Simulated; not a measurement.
## 1T-MgBr2 monolayer: gap against applied field, fitted and tested on a withheld row

System: 1T-MgBr2 monolayer, 2 Br and 1 Mg in the cell. Cell as run: a = 3.773, b = 3.773, c = 21.029 Å, angles 90.0, 90.0, 120.0°, 3 atoms. From the study “1T-MgBr2 monolayer in a perpendicular field”.

Method: plane-wave DFT, PBEsol-D3(BJ), built-in PAW; response to a field along the normal, atoms held. Semilocal functionals give gaps that are too small, and excitons are not included. The field series itself is without spin-orbit coupling.

The smaller of the gaps on the path and on the k-mesh, counted as 0 under 0.03 eV; in a wide-gap layer a fall can come from a state in the tilted vacuum.

The table, with one value held back:

| applied field (V/Å) | gap (eV) |
| --- | --- |
| -0.2 | 4.8414 |
| -0.1 | ? |
| 0 | 4.8664 |
| 0.1 | 4.8602 |
| 0.2 | 4.8414 |
| 0.35 | 4.7871 |

Q: What gap should the row at applied field = -0.1 V/Å hold? Fit a suitable law to the other rows.

**Law.** A field shifts band edges to first order where they sit on different layers and to second order through mixing, so the gap is fitted as a parabola in the field. In symbols, E_g = c0 + c1 F + c2 F², with gap in eV.

**Fit.** Least squares on 5 rows gives c0 = 4.86685, c1 = -0.0011563 and c2 = -0.645701.

| applied field (V/Å) | computed | fit | computed − fit |
| --- | --- | --- | --- |
| -0.2 | 4.8414 | 4.84125 | 0.00015 |
| 0 | 4.8664 | 4.86685 | -0.00045 |
| 0.1 | 4.8602 | 4.86028 | -0.00008 |
| 0.2 | 4.8414 | 4.84079 | 0.00061 |
| 0.35 | 4.7871 | 4.78735 | -0.00025 |

The linear term is -0.00116 eV per V/Å and the quadratic one -0.646 eV per (V/Å)².

**Prediction.** At applied field = -0.1 V/Å the law predicts 4.86051 eV. The computed value is 4.8602 eV, 0.00031 below the prediction (under 0.1 % of it). The row lies between fitted rows, so this is an interpolation. The miss is about equal to the rms residual of the fit, 0.00036.

Wall times in the study that this comes from, which may hold more runs than are used here (PBEsol-D3(BJ), MgBr2, 3 atoms, k-mesh 12×12×1, cutoff 420 eV):

| run | hardware | runs | wall time |
| --- | --- | --- | --- |
| SCF, bands and DOS | 4 threads of Arm Neoverse N1, shared host | 1 | 27 s |
| SCF and bands | 4 threads of Arm Neoverse N1, overloaded host | 4 | 19 to 31 s each |
| SCF, bands and DOS | 4 threads of Arm Neoverse N1, overloaded host | 1 | 35 s |

[Hosts, paths, dates, database ids (printed as entryN), source tags and the programs' standing remarks are cut or masked in the printed files.]

[Maps of the electrostatic potential energy from the program leave out the sawtooth potential of an applied field or a dipole correction, so their vacuum need not be flat; planar profiles and work functions include it.]
